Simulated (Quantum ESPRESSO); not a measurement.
# The (110) face of zinc-blende AlP (14-atom slab): surface electronic structure, part 2 of 5

Wanted: the bands by layer, the work function or ionisation potential, and valence spectra of the (110) face of zinc-blende AlP (14-atom slab).

Quantum ESPRESSO 7.5; DFT, PBEsol, plane waves, ultrasoft GBRV pseudopotentials, scalar-relativistic.

So far, gap on the k-mesh (eV): step 2 (relaxing the atoms) 0.935.

### Step 3. Self-consistent run

The self-consistent run comes first.

scf.in reads:

```
&control
  calculation = 'scf'
  prefix = 'pes'
  outdir = './tmp'
  pseudo_dir = './pp'
  tprnfor = .true.
/
&system
  ibrav = 0
  nat = 14
  ntyp = 2
  ecutwfc = 40.0
  ecutrho = 200.0
  occupations = 'smearing'
  nbnd = 46
  smearing = 'fd'
  degauss = 0.00147
/
&electrons
  conv_thr = 8.4e-08
  mixing_beta = 0.3
  electron_maxstep = 120
  mixing_mode = 'local-TF'
/
ATOMIC_SPECIES
P 30.9738 p_pbesol_v1.5.uspp.F.UPF
Al 26.9815 al_pbesol_v1.uspp.F.UPF
CELL_PARAMETERS angstrom
 3.862924300 0.000000000 0.000000000
 0.000000000 5.463001620 0.000000000
 0.000000000 0.000000000 25.888773980
ATOMIC_POSITIONS crystal
P 0.500000000 0.274556020 0.730837210
Al 0.000000000 0.070437550 0.706269990
Al 0.500000000 0.491379380 0.651934650
P 1.000000000 0.742719550 0.648659880
Al 0.000000000 0.000000000 0.574606170
P 0.500000000 0.250000000 0.574606170
Al 0.500000000 0.500000000 0.500000000
P 1.000000000 0.750000000 0.500000000
Al 0.000000000 0.000000000 0.425393830
P 0.500000000 0.250000000 0.425393830
Al 0.500000000 0.491379380 0.348065350
P 1.000000000 0.742719550 0.351340120
Al 0.000000000 0.070437550 0.293730010
P 0.500000000 0.274556020 0.269162790
K_POINTS automatic
8 6 1 0 0 0
```

Run with:

```console
$ OMP_NUM_THREADS=1 mpirun -n 4 pw.x -nk 4 -in scf.in > scf.out
```

The log of the run:

```text
[banner, memory and clock lines left out]
Program PWSCF v.7.5 starts

          URL

     Message from routine setup:
     using ibrav=0 with symmetry is DISCOURAGED, use correct ibrav instead

     G-vector sticks info

     bravais-lattice index     =            0
     lattice parameter (alat)  =       7.2999  a.u.
     unit-cell volume          =    3686.8512 (a.u.)^3
     number of atoms/cell      =           14
     number of atomic types    =            2
     number of electrons       =        56.00
     number of Kohn-Sham states=           46
     kinetic-energy cutoff     =      40.0000  Ry
     charge density cutoff     =     200.0000  Ry
     scf convergence threshold =      8.4E-08
     mixing beta               =       0.3000
     number of iterations used =            8  local-TF  mixing
     Exchange-correlation= SLA  PW   PSX  PSC
                           (   1   4  10   8   0   0   0)

     celldm(1)=   7.299869  celldm(2)=   0.000000  celldm(3)=   0.000000
     celldm(4)=   0.000000  celldm(5)=   0.000000  celldm(6)=   0.000000

     crystal axes: (cart. coord. in units of alat)
               a(1) = (   1.000000   0.000000   0.000000 )
               a(2) = (   0.000000   1.414214   0.000000 )
               a(3) = (   0.000000   0.000000   6.701859 )

     reciprocal axes: (cart. coord. in units 2 pi/alat)
               b(1) = (  1.000000  0.000000  0.000000 )
               b(2) = (  0.000000  0.707107  0.000000 )
               b(3) = (  0.000000  0.000000  0.149212 )

     PseudoPot. # 1 for P  read from file:
     ./pp/p_pbesol_v1.5.uspp.F.UPF
     Pseudo is Ultrasoft + core correction, Zval =  5.0
     Generated by new atomic code, or converted to UPF format
     Using radial grid of  903 points,  6 beta functions with:
                l(1) =   0
                l(2) =   0
                l(3) =   1
                l(4) =   1
                l(5) =   2
                l(6) =   2
     Q(r) pseudized with  8 coefficients,  rinner =    1.300   1.300   1.300
                                                       1.300   1.300

     PseudoPot. # 2 for Al read from file:
     ./pp/al_pbesol_v1.uspp.F.UPF
     Pseudo is Ultrasoft + core correction, Zval =  3.0
     Generated by new atomic code, or converted to UPF format
     Using radial grid of  893 points,  3 beta functions with:
                l(1) =   0
                l(2) =   1
                l(3) =   2
     Q(r) pseudized with  8 coefficients,  rinner =    0.900   0.900   0.900
                                                       0.900   0.900

     atomic species   valence    mass     pseudopotential
     P                 5.00    30.97380     P ( 1.00)
     Al                3.00    26.98150     Al( 1.00)

      4 Sym. Ops. (no inversion) found

   Cartesian axes

     site n.     atom                  positions (alat units)
         1        P      tau(   1) = (   0.5000000   0.3882810   4.8979679  )
         2        Al     tau(   2) = (   0.0000000   0.0996138   4.7333219  )
         3        Al     tau(   3) = (   0.5000000   0.6949156   4.3691741  )
         4        P      tau(   4) = (   1.0000000   1.0503644   4.3472271  )
         5        Al     tau(   5) = (   0.0000000   0.0000000   3.8509295  )
         6        P      tau(   6) = (   0.5000000   0.3535535   3.8509295  )
         7        Al     tau(   7) = (   0.5000000   0.7071070   3.3509295  )
         8        P      tau(   8) = (   1.0000000   1.0606605   3.3509295  )
         9        Al     tau(   9) = (   0.0000000   0.0000000   2.8509295  )
        10        P      tau(  10) = (   0.5000000   0.3535535   2.8509295  )
        11        Al     tau(  11) = (   0.5000000   0.6949156   2.3326849  )
        12        P      tau(  12) = (   1.0000000   1.0503644   2.3546319  )
        13        Al     tau(  13) = (   0.0000000   0.0996138   1.9685371  )
        14        P      tau(  14) = (   0.5000000   0.3882810   1.8038911  )

     number of k points=    20  Fermi-Dirac smearing, width (Ry)=  0.0015
                       cart. coord. in units 2pi/alat
        k(    1) = (   0.0000000   0.0000000   0.0000000), wk =   0.0416667
        k(    2) = (   0.0000000   0.1178511   0.0000000), wk =   0.0833333
        k(    3) = (   0.0000000   0.2357022   0.0000000), wk =   0.0833333
        k(    4) = (   0.0000000  -0.3535533   0.0000000), wk =   0.0416667
        k(    5) = (   0.1250000   0.0000000   0.0000000), wk =   0.0833333
        k(    6) = (   0.1250000   0.1178511   0.0000000), wk =   0.1666667
        k(    7) = (   0.1250000   0.2357022   0.0000000), wk =   0.1666667
        k(    8) = (   0.1250000  -0.3535533   0.0000000), wk =   0.0833333
        k(    9) = (   0.2500000   0.0000000   0.0000000), wk =   0.0833333
        k(   10) = (   0.2500000   0.1178511   0.0000000), wk =   0.1666667
        k(   11) = (   0.2500000   0.2357022   0.0000000), wk =   0.1666667
        k(   12) = (   0.2500000  -0.3535533   0.0000000), wk =   0.0833333
        k(   13) = (   0.3750000   0.0000000   0.0000000), wk =   0.0833333
        k(   14) = (   0.3750000   0.1178511   0.0000000), wk =   0.1666667
        k(   15) = (   0.3750000   0.2357022   0.0000000), wk =   0.1666667
        k(   16) = (   0.3750000  -0.3535533   0.0000000), wk =   0.0833333
        k(   17) = (  -0.5000000   0.0000000   0.0000000), wk =   0.0416667
        k(   18) = (  -0.5000000   0.1178511   0.0000000), wk =   0.0833333
        k(   19) = (  -0.5000000   0.2357022   0.0000000), wk =   0.0833333
        k(   20) = (  -0.5000000  -0.3535533   0.0000000), wk =   0.0416667

     Dense  grid:   176311 G-vectors     FFT dimensions: (  36,  48, 225)

     Smooth grid:   126009 G-vectors     FFT dimensions: (  30,  45, 200)

     Initial potential from superposition of free atoms

     starting charge      55.9824, renormalised to      56.0000

     negative rho (up, down):  2.251E-04 0.000E+00
     Starting wfcs are   56 randomized atomic wfcs

     per-process dynamical memory:   208.9 Mb

     Self-consistent Calculation

     iteration #  1     ecut=    40.00 Ry     beta= 0.30
     Davidson diagonalization with overlap
     ethr =  1.00E-02,  avg # of iterations =  4.4

     negative rho (up, down):  2.793E-06 0.000E+00

     total energy              =    -155.51077357 Ry
     estimated scf accuracy    <       0.72267357 Ry

     iteration #  2     ecut=    40.00 Ry     beta= 0.30
     Davidson diagonalization with overlap
     ethr =  1.29E-03,  avg # of iterations =  1.0

     total energy              =    -155.33049473 Ry
[...]
Davidson diagonalization with overlap
     ethr =  1.90E-08,  avg # of iterations =  4.6

     negative rho (up, down):  4.230E-04 0.000E+00

     total energy              =    -155.39808669 Ry
     estimated scf accuracy    <       0.00001668 Ry

     iteration # 15     ecut=    40.00 Ry     beta= 0.30
     Davidson diagonalization with overlap
     ethr =  1.90E-08,  avg # of iterations =  2.0

     negative rho (up, down):  4.281E-04 0.000E+00

     total energy              =    -155.39808853 Ry
     estimated scf accuracy    <       0.00000083 Ry

     iteration # 16     ecut=    40.00 Ry     beta= 0.30
     Davidson diagonalization with overlap
     ethr =  1.48E-09,  avg # of iterations =  5.8

     negative rho (up, down):  4.277E-04 0.000E+00

     total energy              =    -155.39808892 Ry
     estimated scf accuracy    <       0.00000080 Ry

     iteration # 17     ecut=    40.00 Ry     beta= 0.30
     Davidson diagonalization with overlap
     ethr =  1.44E-09,  avg # of iterations =  2.0

     negative rho (up, down):  4.059E-04 0.000E+00

     total energy              =    -155.39808915 Ry
     estimated scf accuracy    <       0.00000011 Ry

     iteration # 18     ecut=    40.00 Ry     beta= 0.30
     Davidson diagonalization with overlap
     ethr =  2.02E-10,  avg # of iterations =  5.2

     negative rho (up, down):  4.079E-04 0.000E+00

     End of self-consistent calculation

          k = 0.0000 0.0000 0.0000 ( 15745 PWs)   bands (ev):

   -11.5483 -11.1970 -10.5827  -9.8918  -9.4226  -9.2479  -9.2392  -5.4120
    -5.1431  -4.6326  -4.0723  -3.5527  -3.2567  -3.0516  -2.5388  -2.1727
    -2.1268  -2.0068  -1.8988  -1.4349  -1.2237  -1.0637  -0.9297  -0.5162
    -0.3626  -0.2736  -0.2591  -0.1463   1.4821   1.8704   2.3853   2.6064
     2.9733   2.9950   3.5769   3.8562   3.9484   4.3582   4.4008   4.4721
     4.6291   4.8537   4.8576   5.0691   5.1763   5.3653

          k = 0.0000 0.1179 0.0000 ( 15809 PWs)   bands (ev):

   -11.4462 -11.1024 -10.5111  -9.8755  -9.5453  -9.4521  -9.4167  -5.1667
    -5.1239  -4.9726  -4.3100  -3.4264  -3.1218  -2.8695  -2.3281  -2.0787
    -2.0258  -1.9890  -1.8147  -1.3750  -1.1128  -1.0409  -0.9162  -0.5730
    -0.4938  -0.4033  -0.3592  -0.2575   1.6370   2.0148   2.5718   2.7449
     2.9376   3.2715   3.3864   3.5368   3.7629   4.1007   4.4111   4.7585
     4.7677   4.8455   4.9236   4.9463   5.1729   5.3338

          k = 0.0000 0.2357 0.0000 ( 15791 PWs)   bands (ev):

   -11.1471 -10.8292 -10.3205 -10.0826  -9.9525  -9.7310  -9.6648  -5.3695
    -5.2091  -4.6579  -4.4614  -3.7743  -2.9718  -2.3614  -2.1838  -1.8542
    -1.8044  -1.5732  -1.3939  -1.2128  -1.1800  -0.9260  -0.8985  -0.8455
    -0.7491  -0.7275  -0.4428  -0.4412   2.0369   2.3554   2.7255   2.8144
     2.9067   3.2082   3.2121   3.5802   3.9021   4.1043   4.4708   4.5473
     4.6281   4.6987   4.7864   4.9004   5.2621   5.4242

          k = 0.0000-0.3536 0.0000 ( 15760 PWs)   bands (ev):

   -10.6981 -10.6538 -10.4631 -10.3502 -10.1283  -9.8498  -9.7517  -5.4817
[...]
4.5525   4.6525   4.7060   4.9963   5.0861   5.1789

          k = 0.1250 0.0000 0.0000 ( 15799 PWs)   bands (ev):

[...]
4.7559   4.7587   4.9331   5.2056   5.2736   5.2799

          k = 0.1250 0.1179 0.0000 ( 15771 PWs)   bands (ev):

[...]
4.5628   4.9502   4.9761   5.1199   5.2784   5.3959

          k = 0.1250 0.2357 0.0000 ( 15760 PWs)   bands (ev):

[...]
4.7584   4.8075   4.8578   5.0255   5.2829   5.3129

          k = 0.1250-0.3536 0.0000 ( 15762 PWs)   bands (ev):

[...]
4.6726   4.6987   4.8663   4.8965   5.0426   5.1763

          k = 0.2500 0.0000 0.0000 ( 15789 PWs)   bands (ev):

[...]
5.0032   5.0899   5.3521   5.5083   5.5252   5.8184

          k = 0.2500 0.1179 0.0000 ( 15780 PWs)   bands (ev):

[...]
4.9796   5.3479   5.4777   5.5382   5.5970   5.8109

          k = 0.2500 0.2357 0.0000 ( 15730 PWs)   bands (ev):

[...]
5.1005   5.1820   5.3907   5.4687   5.7728   5.8228

          k = 0.2500-0.3536 0.0000 ( 15720 PWs)   bands (ev):

[...]
4.9877   5.4612   5.4998   5.8959   5.9028   6.0078

          k = 0.3750 0.0000 0.0000 ( 15778 PWs)   bands (ev):

[...]
4.9379   4.9643   5.3787   5.6728   5.7817   6.2562

          k = 0.3750 0.1179 0.0000 ( 15731 PWs)   bands (ev):

[...]
4.9220   5.3242   5.3422   5.6999   5.8786   6.1392

          k = 0.3750 0.2357 0.0000 ( 15724 PWs)   bands (ev):

[...]
4.9778   5.2366   5.2664   5.5748   5.6745   6.0895

          k = 0.3750-0.3536 0.0000 ( 15726 PWs)   bands (ev):

[...]
5.0347   5.0780   5.2949   5.4289   5.4717   5.6549

          k =-0.5000 0.0000 0.0000 ( 15750 PWs)   bands (ev):

[...]
4.6589   5.0797   5.1000   5.4836   5.7706   6.0975

          k =-0.5000 0.1179 0.0000 ( 15712 PWs)   bands (ev):

[...]
4.8892   5.1303   5.2175   5.6154   5.8566   6.6045

          k =-0.5000 0.2357 0.0000 ( 15734 PWs)   bands (ev):

[...]
-2.8997  -2.7111  -2.2839  -2.2420  -2.1798  -1.7848  -1.5809  -1.3422
    -1.3321  -1.0902  -0.6268  -0.4339   1.8700   1.8907   2.8356   3.0047
     3.1670   3.1827   3.2873   3.6105   4.0466   4.4201   4.6056   4.8020
     4.9955   5.1130   5.2454   5.3246   5.9436   6.0568

          k =-0.5000-0.3536 0.0000 ( 15724 PWs)   bands (ev):

    -9.9232  -9.8146  -9.7296  -9.5044  -9.4037  -8.9966  -8.9421  -5.8293
    -5.6654  -5.5360  -5.1637  -5.0117  -4.9702  -4.8320  -3.2610  -3.2536
    -2.8183  -2.7088  -2.4679  -2.3141  -2.0384  -1.7254  -1.4643  -1.2404
    -1.1540  -1.0433  -0.5652  -0.4003   1.9761   2.3208   3.0465   3.3642
     3.5434   3.8745   4.0064   4.1631   4.2449   4.4064   4.4669   4.6455
     4.8059   4.8860   5.0038   5.2227   5.9929   6.0022

     the Fermi energy is     0.2820 ev

!    total energy              =    -155.39808920 Ry
     estimated scf accuracy    <          7.2E-09 Ry
     smearing contrib. (-TS)   =      -0.00000000 Ry
     internal energy E=F+TS    =    -155.39808920 Ry

     The total energy is F=E-TS. E is the sum of the following terms:
     one-electron contribution =    -962.37273645 Ry
     hartree contribution      =     496.00599979 Ry
     xc contribution           =     -70.69985161 Ry
     ewald contribution        =     381.66849907 Ry

     convergence has been achieved in  18 iterations

     negative rho (up, down):  4.079E-04 0.000E+00

     Forces acting on atoms (cartesian axes, Ry/au):

     atom    1 type  1   force =     0.00000000   -0.00073543    0.00023628
     atom    2 type  2   force =     0.00000000   -0.00001685   -0.00027016
     atom    3 type  2   force =    -0.00000000    0.00040825   -0.00017233
     atom    4 type  1   force =     0.00000000    0.00047315    0.00099330
     atom    5 type  2   force =     0.00000000   -0.00378171   -0.00544786
     atom    6 type  1   force =     0.00000000    0.00380487    0.00641595
     atom    7 type  2   force =     0.00000000    0.00024343    0.00000000
     atom    8 type  1   force =     0.00000000   -0.00054797    0.00000000
     atom    9 type  2   force =     0.00000000   -0.00378171    0.00544786
     atom   10 type  1   force =     0.00000000    0.00380487   -0.00641595
     atom   11 type  2   force =     0.00000000    0.00040825    0.00017233
     atom   12 type  1   force =    -0.00000000    0.00047315   -0.00099330
     atom   13 type  2   force =     0.00000000   -0.00001685    0.00027016
     atom   14 type  1   force =     0.00000000   -0.00073543   -0.00023628

     Total force =     0.014274     Total SCF correction =     0.000043

     XML data file, charge density, pseudopotentials, collected wavefunctions

                                        0.00s GPU  (     492 calls)
```

Wall time 3 min (4 MPI ranks of Arm Neoverse V1, shared host).

Numbers from this step:

| Quantity | Value |
| --- | --- |
| free energy | -2114.2987 eV |
| Fermi energy | 0.2820 eV |
| gap on the k-mesh | 0.9362 eV |

### Step 4. Planar potential and vacuum level

pp.x writes the bare plus Hartree potential and average.x takes its planar mean, whose flat part in the vacuum is the vacuum level.

pp.in reads:

```
&inputpp
  prefix = 'pes'
  outdir = './tmp'
  filplot = 'v.dat'
  plot_num = 11
/
```

average.in reads:

```
1
v.dat
1.0
400
3
3.779
```

Run with:

```console
$ OMP_NUM_THREADS=1 pp.x -in pp.in > pp.out
$ OMP_NUM_THREADS=1 average.x < average.in > average.out
```

The log of the run:

```text
[banner, memory and clock lines left out]
Program POST-PROC v.7.5 starts

          URL

     ./tmp/pes.save/

     IMPORTANT: XC functional enforced from input :
     Exchange-correlation= PBESOL
                           (   1   4  10   8   0   0   0)
     Any further DFT definition will be discarded
     Please, verify this is what you really want

     G-vector sticks info

     negative rho (up, down):  4.079E-04 0.000E+00

     Calling punch_plot, plot_num =  11
     Writing data to file  v.dat
     Message from routine chdens:
     namelist plot not found or invalid, exiting
```

Elapsed: 2.7 s, on 1 MPI rank.

This step gave:

```yaml
ionisation_potential_upper_face: 5.706 eV
upper_vacuum_level_less_the_lowest_empty_level_kohn_sham_affinity: 4.770 eV
ionisation_potential_lower_face: 5.706 eV
```

The planar mean, electrostatic potential oscillates, so the rows of the table below give means over windows of 1.94 Å about each position, cut where the curve ends. Its maxima inside the range that stand out by 2 % of the span (Å: eV): 8.2: -1.68, 10.0: 0.609, 12.0: 0.478, 13.9: 0.478, 15.9: 0.609, 17.7: -1.68. Its minima: 7.2: -5.84, 9.1: -8.82, 11.0: -8.43, 12.9: -8.46, 14.9: -8.43, 16.8: -8.82, 18.7: -5.84.

From the valence-band maximum. Table of planar mean, electrostatic potential by z; means over each step:

| z (Å) | planar mean, electrostatic potential (eV) |
| --- | --- |
| 0.97 | 5.71 |
| 2.91 | 5.71 |
| 4.85 | 5.54 |
| 6.79 | -1.66 |
| 8.73 | -4.75 |
| 10.67 | -3.70 |
| 12.61 | -3.76 |
| 14.55 | -3.74 |
| 16.49 | -4.03 |
| 18.43 | -3.45 |
| 20.37 | 4.62 |
| 22.31 | 5.70 |
| 24.25 | 5.71 |

[end of part 2 of 5]

[Logs are printed without paths, hosts, clocks, repeated set-up lines and the standing remarks that a program may print on its own settings, such as how far it seeks lower states.]

[Hosts, paths, dates, database ids (printed as entryN), source tags and the programs' standing remarks are cut or masked in the printed files.]

[Maps of the electrostatic potential energy from the unnamed code leave out the sawtooth potential of an applied field or a dipole correction, so their vacuum need not be flat; work functions include it.]
